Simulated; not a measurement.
# The 1T-SnSSe bilayer (AA) under a gate

Wanted: Fermi level and gate voltage of the 1T-SnSSe bilayer (AA) as it is charged.

Program: an electronic-structure code. Level of theory: plane-wave DFT, PBE-D3(BJ), built-in PAW. Results are calculated unless marked as measured.

This is a report of a sequence of runs, with most program output left out.

## (1) Set-up

The cell holds 6 atoms: 2 Se, 2 Sn and 2 S. Its edges and angles: a = 3.785 Å, b = 3.785 Å, c = 45.246 Å, α = 90.0°, β = 90.0°, γ = 120.0°. Regions: layer 1: 1T-SnSSe, 3 atoms (1 Se, 1 Sn and 1 S); layer 2: 1T-SnSSe, 3 atoms (1 Se, 1 Sn and 1 S). Vacuum lies along c.

## (2) Relaxation

The starting cell is a guess, so the in-plane lattice and the atoms are relaxed first, with the slab cut off from its images along the normal.

Contents of input.yaml:

```yaml
crystal:
  lattice:
    - [3.785, 0.0, 0.0]
    - [-1.8925, 3.2779061533, 0.0]
    - [0.0, 0.0, 45.245742039]
  atoms:
    - { symbol: Se, position: [0.6666666667, 0.3333333333, 0.4210340939] }
    - { symbol: Sn, position: [0.0, 0.0, 0.446526964] }
    - { symbol: S, position: [0.3333333333, 0.6666666667, 0.466295171] }
    - { symbol: Se, position: [0.6666666667, 0.3333333333, 0.533704829] }
    - { symbol: Sn, position: [0.0, 0.0, 0.5591976993] }
    - { symbol: S, position: [0.3333333333, 0.6666666667, 0.5789659061] }
  periodic: [true, true, false]
kpoints:
  mp_grid: { grid: [12, 12, 1] }
hamiltonian:
  xc: pbe
  dispersion: d3bj
scf:
  occupations: { method: fermi_dirac, width: 0.05 }
  convergence: { dr2_threshold: 1.0e-09 }
relax:
  f_tol: 0.004
  max_steps: 90
  cell: {}
output:
  write_potential: true
  write_density: true
  volumetric_format: npy
```

The run is started by

```
$ dft run input.yaml --threads 4 --pin off --max-ram 16384MiB --backend cpu --events-out ev --progress --plain --runs-dir out
```

The job ended after 3 min (4 threads of Arm Neoverse V1, shared host; peak memory 1.1 GiB; 12 min of CPU time).

Step by step:

```csv
step,energy less that of the first step (eV),largest force component (eV/Å),volume (Å³)
1,0.0000,5.1528,561.36
2,-3.4664,3.1580,577.06
3,-4.8369,1.3349,574.88
4,-5.1422,0.1990,565.97
5,-5.2249,0.1159,562.35
6,-5.2474,0.1269,553.62
7,-5.2505,0.0517,551.82
8,-5.2508,0.0027,551.47
9*,-5.2502,0.0026,551.47
10,-5.2503,0.0021,550.93
11*,-5.2502,0.0020,550.93
```

Relaxation steps marked * repeat the geometry before them on a plane-wave basis chosen anew for their cell, so energy and pressure can jump there.

The run keeps the 6 symmetry operations that it works with, so distortions that break them were not tested.

```csv
cell as run,before,after,change
a (Å),3.785,3.750,-0.9 %
b (Å),3.785,3.750,-0.9 %
```

The atoms that moved most (Å, along periodic axes as changes of fractional coordinates times the final cell, across vacuum about the mean position):

| atom | dx | dy | dz | length |
| --- | --- | --- | --- | --- |
| S6 | 0.000 | 0.000 | 0.938 | 0.938 |
| Se1 | 0.000 | 0.000 | -0.904 | 0.904 |
| Sn2 | 0.000 | 0.000 | -0.440 | 0.440 |
| Sn5 | 0.000 | 0.000 | 0.371 | 0.371 |
| S3 | 0.000 | 0.000 | 0.128 | 0.128 |
| Se4 | 0.000 | 0.000 | -0.092 | 0.092 |

The relaxed structure:

```xyz
6
Lattice="3.7497 0.0000 0.0000 -1.8748 3.2473 0.0000 0.0000 0.0000 45.2457" Properties=species:S:1:pos:R:3
Se    1.8748    1.0824   18.1458
Sn    0.0000    0.0000   19.7638
S     0.0000    2.1649   21.2254
Se    1.8748    1.0824   24.0556
Sn    0.0000    0.0000   25.6721
S     0.0000    2.1649   27.1335
```

The lattice constant a goes from 3.785 to 3.750 Å.

## (3) Gated layer, added electrons 0, start network

The slab is cut off from its images along the normal. A charged sheet stands for each gate, the layer takes the opposite charge, and a barrier ahead of the sheet keeps electrons from leaking to it. The uncharged case sets the zero; a dense mesh is needed because few carriers fill a small part of the zone.

The cell differs from the one that the last finished run ended in (c 45.246 → 46.088 Å).

Contents of input.yaml:

```yaml
crystal:
  lattice:
    - [3.7496641591, 0.0, 0.0]
    - [-1.8748320796, 3.2473044175, 0.0]
    - [0.0, 0.0, 46.0877025793]
  atoms:
    - { symbol: Se, position: [0.6666666667, 0.3333333333, 0.4024934844] }
    - { symbol: Sn, position: [0.0, 0.0, 0.4376013579] }
    - { symbol: S, position: [0.3333333333, 0.6666666667, 0.4693147575] }
    - { symbol: Se, position: [0.6666666667, 0.3333333333, 0.5307222589] }
    - { symbol: Sn, position: [0.0, 0.0, 0.5657978072] }
    - { symbol: S, position: [0.3333333333, 0.6666666667, 0.5975065156] }
  periodic: [true, true, false]
  symmetry: { detect: true }
kpoints:
  mp_grid: { grid: [42, 42, 1] }
  band_path:
    path: [[0, 0, 0], [0.5, 0, 0], [0.33333333, 0.33333333, 0], [0, 0, 0]]
    npoints: 16
hamiltonian:
  xc: pbe
  dispersion: d3bj
scf:
  occupations: { method: fermi_dirac, width: 0.02585 }
  convergence: { dr2_threshold: 1.0e-10 }
output:
  forces: true
  eigenvalues: true
  dos: { projected: true, e_range: [-3, 3], de: 0.01 }
  write_potential: true
  write_density: true
  volumetric_format: npy
  elf: true
external_charges:
  - { charge: 0, barrier: 10, axis: 3, height: 31.038, sigma: 0.25 }
```

It took 3.9 min on 4 threads; peak memory 2.9 GiB.

Numbers from this step:

| Property | Result |
| --- | --- |
| gap along the path | 0.8058 eV |
| smallest direct gap along the path | 1.182 eV |
| gap, the smaller of path and mesh | 0.8058 eV |
| potential beyond the upper barrier and gate, less the barrier, from the Fermi level | 5.932 eV |

Running mean over a fixed 2.7 Å (it still follows the layers) of the planar mean; beyond a gate it holds the 10 eV model barrier. The electron's electrostatic potential energy less the Fermi level by z:

| z (Å) | electron's electrostatic potential energy less the Fermi level (eV) |
| --- | --- |
| 4 | 5.43 |
| 6 | 5.43 |
| 8 | 5.43 |
| 10 | 5.43 |
| 12 | 5.43 |
| 14 | 5.43 |
| 16 | 5.27 |
| 18 | 0.232 |
| 20 | -3.77 |
| 22 | -1.09 |
| 24 | -0.0999 |
| 26 | -3.66 |
| 28 | -0.326 |
| 30 | 7.03 |
| 32 | 14.4 |
| 34 | 15.9 |
| 36 | 15.9 |
| 38 | 15.9 |
| 40 | 15.9 |
| 42 | 15.9 |

The density of states has structure finer than the step of the table below, so its rows give means over 0.1 eV, whole bins alone (the curve runs from -3 to 2.38 eV). Peaks (eV: height): -2.61: 11.0, -1.56: 15.0, -1.23: 12.5, -1.05: 14.0, -1.00: 14.8, -0.67: 7.67, 1.77: 7.12.

Table of density of states by energy, zero at the Fermi level of the run, which the smearing sets inside the gap; means over each step:

| energy (eV) | density of states (states/eV a cell) |
| --- | --- |
| -2.9 | 4.49 |
| -2.8 | 4.47 |
| -2.7 | 4.26 |
| -2.6 | 6.42 |
| -2.5 | 3.49 |
| -2.4 | 3.02 |
| -2.3 | 2.84 |
| -2.2 | 2.99 |
| -2.1 | 3.83 |
| -2.0 | 4.38 |
| -1.9 | 3.78 |
| -1.8 | 3.19 |
| -1.7 | 6.07 |
| -1.6 | 10.9 |
| -1.5 | 5.33 |
| -1.4 | 2.67 |
| -1.3 | 2.83 |
| -1.2 | 9.58 |
| -1.1 | 8.36 |
| -1.0 | 11.1 |
| -0.9 | 6.60 |
| -0.8 | 5.45 |
| -0.7 | 5.98 |
| -0.6 | 3.12 |
| -0.5 | 1.59 |
| -0.4 | 0.664 |
| -0.3 | 0 |
| -0.2 | 0 |
| -0.1 | 0 |
| 0.0 | 0 |
| 0.1 | 0 |
| 0.2 | 0 |
| 0.3 | 0 |
| 0.4 | 0.391 |
| 0.5 | 0.701 |
| 0.6 | 0.757 |
| 0.7 | 1.18 |
| 0.8 | 1.63 |
| 0.9 | 1.76 |
| 1.0 | 1.96 |
| 1.1 | 2.38 |
| 1.2 | 4.30 |
| 1.3 | 3.12 |
| 1.4 | 2.79 |
| 1.5 | 2.79 |
| 1.6 | 3.09 |
| 1.7 | 4.26 |
| 1.8 | 4.06 |
| 1.9 | 1.77 |
| 2.0 | 2.90 |
| 2.1 | 0 |

Projected DOS per atom over height of the atomic layer and energy from the Fermi level. Layers: Se Sn S Se Sn S from below.

Ten even steps from '_' (0.00 states/eV) to '@' (2.97 states/eV), each cell a mean:
```
____________
______......
......::::::
............
::::........
............
__..________
____________
____________
____________
____________
______::____
==__::++__::
++__--@@__**
##__++##__++
--__::..__::
%%__**--__++
--__--..__--
::__::..__::
..__::..__::
::..::::..==
....--::::--
```
Columns: height of the atomic layer (Å) from 18.6 to 27.5 (not evenly spaced); rows upwards: energy from the Fermi level (eV) from -2.98 to 2.37.

Electronic bands along the path, in eV, zero at the Fermi level of the run, which the smearing sets inside the gap:

```
  point  band 33  band 34  band 35  band 36  band 37  band 38  band 39  band 40
      Γ    -0.58    -0.58    -0.42    -0.42     1.00     1.80     2.73     2.98
halfway    -1.69    -0.91    -0.83    -0.57     1.27     1.71     3.66     4.08
      M    -1.56    -1.22    -1.10    -0.80     0.38     0.70     3.58     3.87
halfway    -1.72    -1.61    -1.23    -1.01     1.12     1.34     4.45     4.67
      K    -1.89    -1.73    -1.17    -1.04     1.15     1.81     4.55     4.66
halfway    -1.66    -1.55    -1.08    -0.72     1.69     1.88     4.32     4.50
      Γ    -0.58    -0.58    -0.42    -0.42     1.00     1.80     2.73     2.98
```

ELF in the ca plane at fractional y = 0.000, with atoms of Sn within 0.2 Å of it. It is the smooth field of the valence electrons, not physical close to the nuclei.

Ten even steps from '0' (0.00) to '9' (0.74), each cell a mean:
```
00000000000000012331002321000000133100232100
00000000000001123433223332100012343322333211
00000000000124567643334566410146765333356654
00000000001257999863235898720279987422478987
00000000001369999863126899830389997422589998
00000000001368999863226899830389987422589998
00000000000146788753335787520267886433468875
00000000000012345543333443200024554333344432
00000000000000012332013321000001233211232100
00000000000000002330002320000000123100132100
```
Columns run along c (16.0 Å, from fractional 0.28 to 0.63 of the cell), rows up along a (3.7 Å). Atoms in or near the plane, at fractional coordinates: Sn at (0.44, 0.00), Sn at (0.57, 0.00).

Electrostatic potential energy in the ca plane at fractional y = 0.000, with atoms of Sn within 0.2 Å of it. With pseudopotentials it is smooth inside the atoms' cores, unlike the true potential.

Ten even steps from '0' (-23 eV) to '9' (0 eV), each cell a mean:
```
99999999999999999999850699127899999986059931
99999999999999999999862021057899999987302104
99999999999999999998876422578899999887642257
99999999999999999987777777777889998777777777
99999999999999999986667888877789998666788887
99999999999999999987677878877789998767788887
99999999999999999988777655678899998877765567
99999999999999999998874100268899999987510026
99999999999999999999861276037899999986127602
99999999999999999999840799316899999985079941
```
Columns run along c (16.0 Å, from fractional 0.25 to 0.59 of the cell; values clipped at the 3rd and 97th percentile), rows up along a (3.7 Å). Atoms in or near the plane, at fractional coordinates: Sn at (0.44, 0.00), Sn at (0.57, 0.00).

Valence density in the ca plane at fractional y = 0.000, with atoms of Sn within 0.2 Å of it. It is the smooth field of the valence electrons, not physical close to the nuclei.

Values in units of 1e0 e/Å³, 6 rows by 16 columns, each cell a mean:
```
0.0 0.0 0.0 0.0 0.0 0.0 0.0 0.1 3.4 3.5 0.1 0.0 0.0 0.2 4.5 2.4
0.0 0.0 0.0 0.0 0.0 0.0 0.1 0.2 0.4 0.4 0.2 0.1 0.1 0.2 0.4 0.4
0.0 0.0 0.0 0.0 0.0 0.0 0.1 0.3 0.2 0.2 0.3 0.1 0.2 0.3 0.2 0.2
0.0 0.0 0.0 0.0 0.0 0.0 0.1 0.3 0.2 0.2 0.3 0.1 0.1 0.3 0.2 0.2
0.0 0.0 0.0 0.0 0.0 0.0 0.0 0.2 0.8 0.8 0.2 0.0 0.1 0.2 1.0 0.6
0.0 0.0 0.0 0.0 0.0 0.0 0.0 0.1 5.1 5.2 0.1 0.0 0.0 0.2 6.9 3.5
```
Columns run along c (16.0 Å, from fractional 0.25 to 0.59 of the cell), rows up along a (3.7 Å). Atoms in or near the plane, at fractional coordinates: Sn at (0.44, 0.00), Sn at (0.57, 0.00).

The gap, the smaller of path and mesh, is 0.806 eV.

## (4) Gated layer, added electrons 1×10¹³ per cm²

input.yaml, as its differences from that of step 3:

```diff
@@ -14,2 +14,3 @@
   symmetry: { detect: true }
+total_charge: -0.012176
 kpoints:
@@ -28,3 +29,2 @@
   eigenvalues: true
-  dos: { projected: true, e_range: [-3, 3], de: 0.01 }
   write_potential: true
@@ -32,4 +32,4 @@
   volumetric_format: npy
-  elf: true
 external_charges:
   - { charge: 0, barrier: 10, axis: 3, height: 31.038, sigma: 0.25 }
+  - { charge: 0.012176, axis: 3, height: 32.538, sigma: 0.5 }
```

It took 3.8 min on 4 threads; peak memory 2.9 GiB.

Numbers from this step:

| Property | Result |
| --- | --- |
| energy at zero smearing | -24794.5325 eV |
| potential beyond the upper barrier and gate, less the barrier, from the Fermi level | 4.748 eV |

Electronic bands along the path, in eV, zero at the Fermi level:

| point | band 33 | band 34 | band 35 | band 36 | band 37 | band 38 | band 39 | band 40 |
| --- | --- | --- | --- | --- | --- | --- | --- | --- |
| Γ | -0.95 | -0.95 | -0.85 | -0.85 | 0.61 | 1.37 | 2.36 | 2.54 |
| halfway | -2.10 | -1.33 | -1.20 | -1.00 | 0.88 | 1.29 | 3.27 | 3.65 |
| M | -1.95 | -1.64 | -1.48 | -1.22 | 0.00 | 0.27 | 3.19 | 3.43 |
| halfway | -2.11 | -2.01 | -1.65 | -1.43 | 0.74 | 0.91 | 4.06 | 4.27 |
| K | -2.29 | -2.13 | -1.59 | -1.45 | 0.75 | 1.40 | 4.16 | 4.25 |
| halfway | -2.03 | -1.95 | -1.51 | -1.13 | 1.33 | 1.44 | 3.95 | 4.09 |
| Γ | -0.95 | -0.95 | -0.85 | -0.85 | 0.61 | 1.37 | 2.36 | 2.54 |

Against the uncharged case this takes +1.18 V.

## (5) Gated layer, added electrons 3×10¹³ per cm²

input.yaml, as its differences from that of step 4:

```diff
@@ -14,3 +14,3 @@
   symmetry: { detect: true }
-total_charge: -0.012176
+total_charge: -0.036529
 kpoints:
@@ -34,2 +34,2 @@
   - { charge: 0, barrier: 10, axis: 3, height: 31.038, sigma: 0.25 }
-  - { charge: 0.012176, axis: 3, height: 32.538, sigma: 0.5 }
+  - { charge: 0.036529, axis: 3, height: 32.538, sigma: 0.5 }
```

Elapsed: 3.4 min, on 4 threads; peak memory 2.9 GiB.

The electronic bands at the labelled points (eV, zero at the Fermi level):

| point | band 33 | band 34 | band 35 | band 36 | band 37 | band 38 | band 39 | band 40 |
| --- | --- | --- | --- | --- | --- | --- | --- | --- |
| Γ | -0.98 | -0.98 | -0.92 | -0.92 | 0.54 | 1.29 | 2.36 | 2.44 |
| halfway | -2.18 | -1.40 | -1.25 | -1.06 | 0.83 | 1.22 | 3.23 | 3.56 |
| M | -2.01 | -1.72 | -1.53 | -1.29 | -0.05 | 0.19 | 3.15 | 3.35 |
| halfway | -2.17 | -2.07 | -1.72 | -1.50 | 0.70 | 0.82 | 3.99 | 4.21 |
| K | -2.36 | -2.18 | -1.68 | -1.51 | 0.70 | 1.33 | 4.11 | 4.17 |
| halfway | -2.05 | -2.00 | -1.60 | -1.19 | 1.32 | 1.32 | 3.91 | 3.99 |
| Γ | -0.98 | -0.98 | -0.92 | -0.92 | 0.54 | 1.29 | 2.36 | 2.44 |

Against the uncharged case this takes +2.76 V.

## (6) Gated layer, added electrons 6×10¹³ per cm²

input.yaml, as its differences from that of step 5:

```diff
@@ -14,3 +14,3 @@
   symmetry: { detect: true }
-total_charge: -0.036529
+total_charge: -0.073058
 kpoints:
@@ -34,2 +34,2 @@
   - { charge: 0, barrier: 10, axis: 3, height: 31.038, sigma: 0.25 }
-  - { charge: 0.036529, axis: 3, height: 32.538, sigma: 0.5 }
+  - { charge: 0.073058, axis: 3, height: 32.538, sigma: 0.5 }
```

Run time: 3.3 min. Hardware: 4 threads; peak memory 2.9 GiB; 13 min of CPU time.

Against the uncharged case this takes +5.01 V.

## (7) Gated layer, added electrons 10×10¹³ per cm²

input.yaml, as its differences from that of step 6:

```diff
@@ -14,3 +14,3 @@
   symmetry: { detect: true }
-total_charge: -0.073058
+total_charge: -0.121763
 kpoints:
@@ -34,2 +34,2 @@
   - { charge: 0, barrier: 10, axis: 3, height: 31.038, sigma: 0.25 }
-  - { charge: 0.073058, axis: 3, height: 32.538, sigma: 0.5 }
+  - { charge: 0.121763, axis: 3, height: 32.538, sigma: 0.5 }
```

It took 3.5 min on 4 threads; peak memory 2.9 GiB; 14 min of CPU time.

Against the uncharged case this takes +7.89 V.

## (8) Gated layer, added electrons -1×10¹³ per cm²

input.yaml, as its differences from that of step 7:

```diff
@@ -14,3 +14,3 @@
   symmetry: { detect: true }
-total_charge: -0.121763
+total_charge: 0.012176
 kpoints:
@@ -34,2 +34,2 @@
   - { charge: 0, barrier: 10, axis: 3, height: 31.038, sigma: 0.25 }
-  - { charge: 0.121763, axis: 3, height: 32.538, sigma: 0.5 }
+  - { charge: -0.012176, axis: 3, height: 32.538, sigma: 0.5 }
```

It took 3.7 min on 4 threads; peak memory 2.9 GiB.

The electronic bands at the labelled points (eV, zero at the Fermi level):

```
  point  band 33  band 34  band 35  band 36  band 37  band 38  band 39  band 40
      Γ    -0.20    -0.20    -0.04    -0.04     1.40     2.19     3.11     3.37
halfway    -1.30    -0.52    -0.44    -0.19     1.66     2.10     4.04     4.48
      M    -1.18    -0.82    -0.72    -0.41     0.77     1.09     3.96     4.26
halfway    -1.34    -1.22    -0.84    -0.62     1.50     1.74     4.84     5.06
      K    -1.50    -1.34    -0.77    -0.65     1.54     2.21     4.94     5.05
halfway    -1.28    -1.16    -0.69    -0.33     2.07     2.28     4.71     4.89
      Γ    -0.20    -0.20    -0.04    -0.04     1.40     2.19     3.11     3.37
```

Against the uncharged case this takes -1.14 V.

## (9) Gated layer, added electrons -3×10¹³ per cm²

input.yaml, as its differences from that of step 8:

```diff
@@ -14,3 +14,3 @@
   symmetry: { detect: true }
-total_charge: 0.012176
+total_charge: 0.036529
 kpoints:
@@ -34,2 +34,2 @@
   - { charge: 0, barrier: 10, axis: 3, height: 31.038, sigma: 0.25 }
-  - { charge: -0.012176, axis: 3, height: 32.538, sigma: 0.5 }
+  - { charge: -0.036529, axis: 3, height: 32.538, sigma: 0.5 }
```

It took 3.8 min on 4 threads; peak memory 2.9 GiB; 15 min of CPU time.

Against the uncharged case this takes -2.70 V.

## (10) Gated layer, added electrons -6×10¹³ per cm²

input.yaml, as its differences from that of step 9:

```diff
@@ -14,3 +14,3 @@
   symmetry: { detect: true }
-total_charge: 0.036529
+total_charge: 0.073058
 kpoints:
@@ -29,2 +29,3 @@
   eigenvalues: true
+  dos: { projected: true, e_range: [-3, 3], de: 0.01 }
   write_potential: true
@@ -32,4 +33,5 @@
   volumetric_format: npy
+  elf: true
 external_charges:
   - { charge: 0, barrier: 10, axis: 3, height: 31.038, sigma: 0.25 }
-  - { charge: -0.036529, axis: 3, height: 32.538, sigma: 0.5 }
+  - { charge: -0.073058, axis: 3, height: 32.538, sigma: 0.5 }
```

Elapsed: 4 min, on 4 threads; peak memory 2.9 GiB; 16 min of CPU time.

Against the uncharged case this takes -5.04 V.

## (11) Gated layer, added electrons -10×10¹³ per cm²

input.yaml, as its differences from that of step 10:

```diff
@@ -14,3 +14,3 @@
   symmetry: { detect: true }
-total_charge: 0.073058
+total_charge: 0.121763
 kpoints:
@@ -36,2 +36,2 @@
   - { charge: 0, barrier: 10, axis: 3, height: 31.038, sigma: 0.25 }
-  - { charge: -0.073058, axis: 3, height: 32.538, sigma: 0.5 }
+  - { charge: -0.121763, axis: 3, height: 32.538, sigma: 0.5 }
```

Run time: 3.9 min. Hardware: 4 threads; peak memory 2.9 GiB; 15 min of CPU time.

The density of states has structure finer than the step of the table below, so its rows give means over 0.2 eV, whole bins alone (the curve runs from -3 to 1.99 eV). Peaks (eV: height): -2.02: 11.4, -1.08: 13.8, -0.68: 11.4, -0.58: 13.1, -0.52: 15.4, -0.41: 13.8, -0.13: 12.2.

The density of states by energy, zero at the Fermi level; means over each step:

energy (eV), density of states (states/eV a cell) and a bar:
```
     -2.8        5.2 #################
     -2.6        4.6 ###############
     -2.4        4.2 ##############
     -2.2        4.2 ##############
     -2.0        5.2 #################
     -1.8        3.0 ##########
     -1.6        3.6 ############
     -1.4        3.9 #############
     -1.2        4.7 ###############
     -1.0        7.7 #########################
     -0.8        2.8 #########
     -0.6        9.1 ##############################
     -0.4        8.4 ############################
     -0.2        6.8 ######################
      0.0        1.6 #####
      0.2        0.0 
      0.4        0.0 
      0.6        0.0 
      0.8        0.1 
      1.0        0.7 ##
      1.2        0.9 ###
      1.4        1.7 ######
      1.6        2.9 #########
      1.8        3.3 ###########
```

Against the uncharged case this takes -8.15 V.

(Part 1 of 2 ends here.)

[Logs are printed without paths, hosts, clocks, repeated set-up lines and the standing remarks that a program may print on its own settings, such as how far it seeks lower states.]

[Hosts, paths, dates, database ids (printed as entryN), source tags and the programs' standing remarks are cut or masked in the printed files.]

[Maps of the electrostatic potential energy from the program leave out the sawtooth potential of an applied field or a dipole correction, so their vacuum need not be flat; planar profiles and work functions include it.]

[The density of states shown here was stored with 400 of the rows of the run's finer table, so its peaks can read low, often by over a quarter, or be missed, and its means over a window can be off by a tenth or more.]
